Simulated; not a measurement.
# Simulated STM of 2H-WS2 on Zr(0001), part 2 of 3

What would an STM show on 2H-WS2 on Zr(0001) at several biases?

Plane-wave DFT, PBE-D3(BJ), built-in PAW (the session's first sound run).

So far. Step 2 (Relaxation): The work function of the upper face is 4.50 eV.

## Step 3: Images and spectra

This step: plane-wave DFT, PBE-D3(BJ), built-in PAW; Tersoff-Hamann images.

In the Tersoff-Hamann model the current follows the density of the states between the Fermi level and the bias, at the tip's place. That density is a faint tail, so the mesh is dense, empty bands are added and converged tightly, and narrow windows give the spectrum.

File input.yaml:

```yaml
crystal:
  lattice:
    - [3.18, 0.0, 0.0]
    - [-1.59, 2.753960784, 0.0]
    - [0.0, 0.0, 31.1937052324]
  atoms:
    - { symbol: Zr, position: [0.3333333333, 0.6666666667, 0.2724908739] }
    - { symbol: Zr, position: [0.0, 0.0, 0.3549656867] }
    - { symbol: Zr, position: [0.3333333333, 0.6666666667, 0.4384703388] }
    - { symbol: Zr, position: [0.0, 0.0, 0.520560031] }
    - { symbol: S, position: [0.0, 0.0, 0.60545297] }
    - { symbol: W, position: [0.6666666667, 0.3333333333, 0.6568595845] }
    - { symbol: S, position: [0.0, 0.0, 0.7069879402] }
kpoints:
  mp_grid: { grid: [24, 24, 1] }
hamiltonian:
  xc: pbe
  dispersion: d3bj
scf:
  occupations: { method: fermi_dirac, width: 0.05 }
  convergence: { dr2_threshold: 1.0e-09 }
  n_extra_bands: 17
efield:
  axis: 3
  dipole_correction: true
  ramp_position: 0.97
  ramp_width: 0.06
output:
  band_densities:
    - { e_range: [-0.2, 0] }
    - { e_range: [-0.7, 0] }
    - { e_range: [-1.5, 0] }
    - { e_range: [0, 0.2] }
    - { e_range: [0, 0.7] }
    - { e_range: [0, 1.5] }
    - { e_range: [-2.0, -1.8] }
    - { e_range: [-1.8, -1.6] }
    - { e_range: [-1.6, -1.4] }
    - { e_range: [-1.4, -1.2] }
    - { e_range: [-1.2, -1.0] }
    - { e_range: [-1.0, -0.8] }
    - { e_range: [-0.8, -0.6] }
    - { e_range: [-0.6, -0.4] }
    - { e_range: [-0.4, -0.2] }
    - { e_range: [0.2, 0.4] }
    - { e_range: [0.4, 0.6] }
    - { e_range: [0.6, 0.8] }
    - { e_range: [0.8, 1.0] }
    - { e_range: [1.0, 1.2] }
    - { e_range: [1.2, 1.4] }
    - { e_range: [1.4, 1.6] }
    - { e_range: [1.6, 1.8] }
    - { e_range: [1.8, 2.0] }
  band_residual_tolerance: 0.0001
  dos: { projected: true, e_range: [-5, 4] }
  write_potential: true
  write_density: true
  volumetric_format: npy
```

Command:

```bash
$ dft run input.yaml --threads 2 --pin off --max-ram 3072MiB --backend cpu --events-out ev --progress --plain --runs-dir out
```

Numbers of over 12 decimals in the logs are rounded to 6 here.

The program printed:

```text
[...]
Crystal: 7 atoms, lattice volume = 273.182 Å³
Basis set: ecut = 420 eV, 5349 PW (Γ)
Bands: 54, of which v1, the nominal top of the filled ones, is band 37 counted from 1 (36 counted from 0)
Symmetry: 6 space group operations
[...]
k-points: 61 of 576 (time reversal used)
[...]
SCF iter   1: F=—  HF=-28928.550428 eV  |F-HF|=—  |Δ(HF+E_count)|=         —  Δρ=6.70e-3  dr2=6.83e0  ethr=1.77e-3  p=-0.042 e·Å  D=-2.78e-2 V/Å  ΔV_dip=0.87 eV  dr2_dipole=3.51e0  V_vac-E_F(+/−)=5.02/4.15 eV  ⟨swp⟩=7.8  Hψ=14672  notcnv=0  defer=123
[...]
SCF iter  12: F=-28928.470778 eV  HF=-28928.470778 eV  |F-HF|=2.55e-11  |Δ(HF+E_count)|=   1.08e-9  Δρ=2.07e-7  dr2=3.02e-10  ethr=1.35e-12  p=-0.012 e·Å  D=-8.16e-3 V/Å  ΔV_dip=0.25 eV  dr2_dipole=9.47e-12  V_vac-E_F(+/−)=4.50/4.25 eV  ⟨swp⟩=2.6  Hψ=6215  notcnv=0
SCF 1 converged in 12 iterations: F = -28928.470778 eV  dr2 = 3.02e-10
[...]
NSCF: frozen V_eff on 6 k-points
efield: sawtooth ramp at fractional position 0.9700 (kept from the solve that this one continues, or follows in the run), width 0.0600; the density the first Hamiltonian is built on has a dipole p = -0.012 e·Å; the dipole correction subtracts the counter field D = -8.16e-3 V/Å, which shifts the + side's vacuum level by +0.25 eV against the − side's; the planar-averaged density in the ramp window peaks in size at 1.5e-6 e/Å³
WARN: The output density's exchange-correlation potential varies sharply where the density is thin. Do not read a vacuum level from v_tot or v_xc, or from such a field of the output density. On a cell that repeats whose density bears no net charge and no dipole along the vacuum's axis use v_es (v_loc + v_h of the components); under efield.dipole_correction with no amplitude use v_es + v_field, which holds any externa [...]
SCF converged after 12 iterations
Free energy (F): -28928.470778 eV
[...]
Internal energy: -28928.407861 eV  (E = F + TS)
E sigma→0 (E₀):  -28928.439320 eV
Entropy (-TS):   -0.062917 eV (-8.988 meV/atom)
Fermi energy:    5.180365 eV
Dipole field:    D = -0.008153 V/Å  (p = -0.012309 e·Å, saw-weighted, corrected)
Work function:   Φ+ = 4.5038 eV   Φ− = 4.2494 eV
[...]
--- Band table (eV; the first three rows and the last of 61) ---
  k-point 0: bands = [... 33 lower, 5.1143, 5.5758, 5.8152, 6.0940, 6.1120, 6.1120, 6.1322, 6.1322, ... 13 higher]
  k-point 1: bands = [... 33 lower, 5.1058, 5.5289, 5.7526, 5.9988, 6.0668, 6.1037, 6.1521, 6.1716, ... 13 higher]
  k-point 2: bands = [... 33 lower, 5.0596, 5.3999, 5.5884, 5.8067, 5.9275, 5.9605, 6.2644, 6.2754, ... 13 higher]
  k-point 60: bands = [... 33 lower, 4.1755, 4.4868, 4.6213, 5.2392, 5.2959, 5.3615, 5.3647, 5.4260, ... 13 higher]
--- Band densities, each state counted as filled ---
  window                                       electrons  max residual (eV)  cut levels
  e_range: [-0.2, 0]                            2.097222             4.6e-6           0
  e_range: [-0.7, 0]                            4.298611             4.6e-6           0
  e_range: [-1.5, 0]                            8.729167             4.6e-6           0
  e_range: [0, 0.2]                             0.902778             4.8e-5           0
  e_range: [0, 0.7]                             4.659722             5.0e-5           0
  e_range: [0, 1.5]                            12.159722             5.0e-5           0
  e_range: [-2, -1.8]                           1.486111             3.8e-6           0
  e_range: [-1.8, -1.6]                         1.114583             3.4e-6           0
  e_range: [-1.6, -1.4]                         0.739583             3.8e-6           0
  e_range: [-1.4, -1.2]                         0.854167             1.7e-6           0
  e_range: [-1.2, -1]                           0.871528             2.3e-6           0
  e_range: [-1, -0.8]                           1.281250             2.7e-6           0
  e_range: [-0.8, -0.6]                         1.590278             2.6e-6           0
  e_range: [-0.6, -0.4]                         0.923611             2.5e-6           0
  e_range: [-0.4, -0.2]                         0.729167             3.6e-6           0
  e_range: [0.2, 0.4]                           1.621528             5.0e-5           0
  e_range: [0.4, 0.6]                           1.187500             4.9e-5           0
  e_range: [0.6, 0.8]                           1.791667             4.2e-5           0
  e_range: [0.8, 1]                             1.600694             3.9e-5           0
  e_range: [1, 1.2]                             2.350694             3.8e-5           0
  e_range: [1.2, 1.4]                           1.746528             4.1e-5           0
  e_range: [1.4, 1.6]                           1.798611             3.4e-5           0
  e_range: [1.6, 1.8]                           1.486111             3.6e-5           0
  e_range: [1.8, 2]                             1.756944             3.4e-5           0
```

The job ended after 25 s (2 threads of AMD EPYC 9R45, shared host; peak memory 1.3 GiB).

Numbers from this step:

| Item | Value |
| --- | --- |
| energy at zero smearing | -28928.4393 eV |
| work function, upper face | 4.504 eV |
| work function, lower face | 4.249 eV |
| dipole along the normal | -0.01231 e·Å |
| decay constant at -0.2 V | 1.220 Å⁻¹ |
| decay constant at -0.7 V | 1.234 Å⁻¹ |
| decay constant at -1.5 V | 1.249 Å⁻¹ |
| decay constant at +0.2 V | 1.141 Å⁻¹ |
| decay constant at +0.7 V | 1.111 Å⁻¹ |
| decay constant at +1.5 V | 1.020 Å⁻¹ |
| step between the vacuum levels | 0.2543 eV |

Tip height over the top atom over a1 and a2. Constant current at the density 1.220e-04 e/Å^3, sample bias +1.5 V.

Ten even steps from '_' (3.483 Å) to '@' (3.512 Å):
```
@@@@@@@@%%####****++++====++++****####%%@@@@@@@@
@@@@@@%%%%####****++++++++++****####%%%%@@@@@@@@
@@@@%%%%######****++++++++****######%%%%@@@@@@@@
%%%%%%######********++********######%%%%%%%%%%%%
%%########********************########%%%%%%%%%%
########**********************##################
************************************************
++******************************++++++++++++++++
++++++++****************++++++++++============++
==++++++++**********++++++++======----------====
====++++************++++====------::::::::------
====++++**********++++====----::::......::::----
==++++************++++==--::::............::::--
==++**************++==----::..__________..::----
++****########****++==--::..____________..::--==
++**##########**++++==--::..__________..::--==++
**############**++==--::....________....::--==++
####%%%%%%####**++==--::....______....::--==++**
%%%%%%%%%%%%##**++==--::....____....::--==++**##
%%@@@@@@%%%%##**++==--::::......::::--==++**##%%
@@@@@@@@%%%%##**++==----::::::::----==++**##%%%%
@@@@@@@@%%%%##**++====----::----====++**##%%%%@@
@@@@@@@@%%%%##**++++==--------==++++**##%%%%@@@@
@@@@@@@@%%%%##**++++==========++++**##%%%%@@@@@@
```
Columns: a1 from 0 to 0.958; rows upwards: a2 from 0 to 0.958.

Tip height over the top atom over a1 and a2. Constant current at the density 2.405e-06 e/Å^3, sample bias -0.2 V.

Values in Å, 12 rows by 16 columns, each cell a mean:
```
3.540 3.536 3.527 3.519 3.507 3.498 3.489 3.486 3.486 3.491 3.501 3.510 3.522 3.530 3.538 3.540
3.531 3.526 3.517 3.509 3.498 3.491 3.486 3.485 3.489 3.495 3.506 3.514 3.523 3.529 3.533 3.534
3.518 3.512 3.504 3.497 3.490 3.486 3.484 3.485 3.490 3.496 3.505 3.511 3.518 3.522 3.523 3.522
3.503 3.498 3.492 3.488 3.484 3.482 3.482 3.485 3.490 3.494 3.500 3.504 3.508 3.509 3.509 3.507
3.490 3.488 3.486 3.484 3.483 3.482 3.484 3.485 3.487 3.489 3.492 3.493 3.494 3.495 3.494 3.493
3.485 3.485 3.486 3.487 3.487 3.487 3.486 3.485 3.484 3.483 3.482 3.481 3.481 3.481 3.482 3.483
3.487 3.491 3.494 3.495 3.495 3.493 3.489 3.486 3.481 3.477 3.473 3.472 3.472 3.474 3.479 3.482
3.498 3.503 3.506 3.507 3.504 3.500 3.493 3.486 3.478 3.472 3.468 3.468 3.471 3.476 3.484 3.490
3.513 3.517 3.519 3.517 3.512 3.505 3.495 3.486 3.476 3.471 3.469 3.471 3.477 3.485 3.496 3.505
3.527 3.530 3.529 3.525 3.517 3.508 3.496 3.486 3.477 3.474 3.475 3.480 3.490 3.500 3.511 3.520
3.538 3.538 3.534 3.528 3.518 3.507 3.495 3.486 3.480 3.479 3.484 3.492 3.504 3.514 3.525 3.532
3.542 3.540 3.534 3.526 3.514 3.504 3.493 3.486 3.483 3.486 3.494 3.503 3.515 3.525 3.534 3.540
```
Columns: a1 from 0 to 0.958; rows upwards: a2 from 0 to 0.958.

Tip height over the top atom over a1 and a2. Constant current at the density 4.797e-06 e/Å^3, sample bias -0.7 V.

Ten even steps from '0' (3.463 Å) to '9' (3.551 Å):
```
999876543222222345678999
998776543222223456778999
887765432211223456778899
877654322111223456778888
766543221111223456677777
655432211111223455666766
544322111111223445556655
433221111111223344455544
322211111111222333344333
222111111111222223333322
222111111112222222222222
122222222222111111111111
222222222222111100001111
223333333222110000000112
334444443322110000001122
445555544322100000001223
556666554332100000012334
667776654332100000123345
777777655432100001234556
888887665432110112345667
899887765332111123356778
999987654322111223456789
999987654322112234567899
999887654322122345678899
```
Columns: a1 from 0 to 0.958; rows upwards: a2 from 0 to 0.958.

Tip height over the top atom over a1 and a2. Constant current at the density 5.486e-06 e/Å^3, sample bias -1.5 V.

Ten even steps from '0' (3.46 Å) to '9' (3.56 Å):
```
999876544322223445678999
998876543222223456788999
988765433222233456788999
877654432222234456778888
766544322222234456677777
655443222222234455666766
544332221122233445556655
443322211122233444455544
332222211222223334444443
222222222222222233333332
222222222222222222222222
222222222222221111111112
222333333222211100001112
233344433322110000000112
344444444322110000001122
445555544332100000001233
556666554432100000012344
667776654432100000123445
778877655432100001234556
888887665432110112345667
999987765432111123456778
999987654432111234456789
999987654322222234567899
999987654322222345678999
```
Columns: a1 from 0 to 0.958; rows upwards: a2 from 0 to 0.958.

Density over a1 and a2. Constant height 3.5 Å over the top atom, sample bias -0.2 V.

Ten even steps from '_' (2.23 × 1e-6 e/Å³) to '@' (2.68 × 1e-6 e/Å³):
```
@@@@@@%%##**++==--::::::::::::--==++**##%%@@@@@@
@@@@%%##**++====--::::::::::--====++**##%%@@@@@@
%%%%##****++==--::::::::::::--==++****##%%%%@@@@
####****++==--::::::::::::::--==++****####%%%%%%
##**++++==----::::....::::----==++++**##########
++++====----::::......::::----====++++**********
======--::::::........::::::--======++++++++++++
------::::::..........::::::------==============
--::::::::............::::::::------------------
::::::::::..........::::::::::::::::::::::::::::
::::::::::::::::::::::::::::::::............::::
..::::::::::::::::::::::........................
::::::::::----::::::::::......____________......
::::--------------::::::....______________....::
----============----::::..________________..::::
--====++++++====----::....______________....::--
==++++****++++====--::....____________....::--==
++**********++++==--::....__________....::--==++
############**++==--::....________....::--==++**
##%%%%%%####**++==--::....______....::--==++**##
%%@@@@%%%%##**++==--::............::--==++**##%%
@@@@@@@@%%##**++==--::::......::::--==++**##%%@@
@@@@@@@@%%##**++==--::::....::::--==++**##%%@@@@
@@@@@@%%####++==----::::..::::----==++####%%@@@@
```
Columns: a1 from 0 to 0.958; rows upwards: a2 from 0 to 0.958.

Local density of states 4 A over the top atom against energy, zero at the Fermi level; values in e/(Å³ eV):

```
energy (eV)  mean over the cell  over S (atom 7)  over W (atom 6)
      -1.90              6.3e-6           7.5e-6           5.5e-6
      -1.70              1.6e-5           1.7e-5           1.5e-5
      -1.50              6.7e-6           7.1e-6           6.4e-6
      -1.30              1.9e-8           2.6e-8           9.9e-9
      -1.10              2.9e-8           3.8e-8           2.3e-8
      -0.90              3.0e-7           3.6e-7           2.5e-7
      -0.70              9.5e-7           1.1e-6           8.4e-7
      -0.50              1.3e-6           1.4e-6           1.2e-6
      -0.30              1.7e-6           1.9e-6           1.7e-6
      -0.10              3.6e-6           3.8e-6           3.4e-6
       0.10              2.3e-6           2.3e-6           2.2e-6
       0.30              8.6e-6           8.8e-6           8.4e-6
       0.50              4.2e-6           4.3e-6           4.1e-6
       0.70              8.4e-6           8.6e-6           8.1e-6
       0.90              7.3e-6           7.5e-6           7.0e-6
       1.10              2.8e-5           2.9e-5           2.6e-5
       1.30              9.8e-5           9.8e-5           9.7e-5
       1.50              1.1e-4           1.1e-4           1.1e-4
       1.70              3.5e-5           3.4e-5           3.5e-5
       1.90              2.3e-5           2.3e-5           2.4e-5
```

States from 0 to 1.5 eV. Table of planar mean of the window's density by height over the top atom:

| height over the top atom (Å) | planar mean of the window's density (e/Å³) |
| --- | --- |
| 1.50 | 0.00534 |
| 1.75 | 0.00343 |
| 2.00 | 0.00219 |
| 2.25 | 0.00139 |
| 2.50 | 8.7e-4 |
| 2.75 | 5.4e-4 |
| 3.00 | 3.3e-4 |
| 3.25 | 2.0e-4 |
| 3.50 | 1.2e-4 |
| 3.75 | 7.3e-5 |
| 4.00 | 4.4e-5 |
| 4.25 | 2.6e-5 |
| 4.50 | 1.6e-5 |
| 4.75 | 9.4e-6 |
| 5.00 | 5.6e-6 |
| 5.25 | 3.4e-6 |
| 5.50 | 2.0e-6 |
| 5.75 | 1.2e-6 |
| 6.00 | 7.3e-7 |
| 6.25 | 4.4e-7 |
| 6.50 | 2.7e-7 |
| 6.75 | 1.6e-7 |
| 7.00 | 9.9e-8 |
| 7.25 | 6.2e-8 |

Projected DOS per atom over height of the atomic layer and energy from the Fermi level. Layers: Zr Zr Zr Zr S W S from below.

Values in states/eV, 22 rows by 7 columns, each cell a mean:
```
1.03 0.70 0.49 0.74 0.33 0.66 0.32
1.34 0.83 0.78 0.94 0.31 0.86 0.41
1.19 0.86 0.74 0.90 0.43 1.40 0.53
1.20 0.96 0.91 1.02 0.32 2.38 0.57
1.23 1.41 1.47 1.01 0.22 1.64 0.57
1.29 1.43 1.43 1.65 0.63 2.30 0.55
1.88 1.88 1.72 1.65 0.35 1.15 0.20
2.07 1.08 1.23 1.56 0.15 0.33 0.08
2.06 1.08 1.12 1.72 0.08 0.34 0.09
1.67 0.92 0.97 1.45 0.07 0.30 0.05
1.58 1.67 1.85 1.41 0.07 0.18 0.03
1.35 1.20 1.09 1.07 0.03 0.05 0.01
1.08 0.87 0.84 0.94 0.03 0.20 0.05
1.00 1.26 1.36 1.16 0.14 1.08 0.35
1.15 1.34 1.29 1.27 0.30 1.74 0.62
0.86 1.33 1.24 0.71 0.14 0.42 0.27
0.45 0.58 0.60 0.34 0.63 0.37 0.62
0.23 0.30 0.21 0.21 0.68 0.60 1.14
0.22 0.20 0.28 0.26 1.11 0.93 1.31
0.08 0.11 0.14 0.15 0.94 0.79 0.95
0.11 0.20 0.11 0.08 0.55 0.61 0.53
0.02 0.05 0.07 0.13 1.01 1.11 1.35
```
Columns: height of the atomic layer (Å) from 8.5 to 22.1 (not evenly spaced); rows upwards: energy from the Fermi level (eV) from -4.97 to 3.29.

Band density in the ca plane at fractional y = 1.000, with atoms of Zr and S within 0.2 Å of it.

Ten steps, logarithmic in the rise over the least value, from '0' (0.000 Å⁻³) to '9' (0.071 Å⁻³), each cell a mean:
```
87777655667999876444442333233333100000000000
77777655667898886554443443233332100000000000
76666666656677877643334454322211000000000000
66666677655567777642234455432110000000000000
66666666655567777642234455432111000000000000
77777656666788887654444444223321100000000000
87777655667999886555543343233332100000000000
87777655677898875443331233221133100000000000
```
Columns run along c (16.0 Å, from fractional 0.37 to 0.89 of the cell), rows up along a (3.2 Å). Atoms in or near the plane, at fractional coordinates: Zr at (0.52, 0.00), S at (0.61, 0.00), S at (0.71, 0.00).

Band density in the ca plane at fractional y = 1.000, with atoms of Zr and S within 0.2 Å of it.

Ten steps, logarithmic in the rise over the least value, from '0' (0.00 Å⁻³) to '9' (0.13 Å⁻³), each cell a mean:
```
66899887777777778999985445442333222343210000
66788877777777777899886555443443223332100000
66667777667777666777876543333454332211000000
66666666666787666667776542133356532100000000
66666676667777666677776542233455432111000000
66677777777777777888876544443444223221100000
66789887777777778999986555543343233333100000
66898887777887777899985344332333221243210000
```
Columns run along c (16.0 Å, from fractional 0.31 to 0.82 of the cell), rows up along a (3.2 Å). Atoms in or near the plane, at fractional coordinates: Zr at (0.35, 0.00), Zr at (0.52, 0.00), S at (0.61, 0.00), S at (0.71, 0.00).

Band density in the ca plane at fractional y = 1.000, with atoms of Zr and S within 0.2 Å of it.

Ten steps, logarithmic in the rise over the least value, from '0' (0.00 Å⁻³) to '9' (0.21 Å⁻³), each cell a mean:
```
98888888888999985445433332122233100000000000
87778888888999976544443343223322100000000000
77777887777788876543233454322111000000000000
77777887777777776531133455431100000000000000
77777887777777776532233455432110000000000000
77777888777888876544333443222221000000000000
88778888888999986445443332223332100000000000
98888888888899985344332332121133100000000000
```
Columns run along c (16.0 Å, from fractional 0.37 to 0.89 of the cell), rows up along a (3.2 Å). Atoms in or near the plane, at fractional coordinates: Zr at (0.52, 0.00), S at (0.61, 0.00), S at (0.71, 0.00).

By hand: a state at energy E under a flat barrier decays with κ = 0.512 √(barrier in eV) Å⁻¹. For the window at +0.2 V the mean barrier is 4.50 − (+0.10) = 4.40 eV, so κ = 1.08 Å⁻¹ for states at the zone centre; the fit gives 1.14 Å⁻¹. It is larger, as for states with momentum along the surface, which decay faster.

Over the biases and setpoints the corrugation runs from 0.030 to 0.10 Å.

(Continued in part 3 of 3.)

[Logs are printed without paths, hosts, clocks, repeated set-up lines and the standing remarks that a program may print on its own settings, such as how far it seeks lower states.]

[Hosts, paths, dates, database ids (printed as entryN), source tags and the programs' standing remarks are cut or masked in the printed files.]
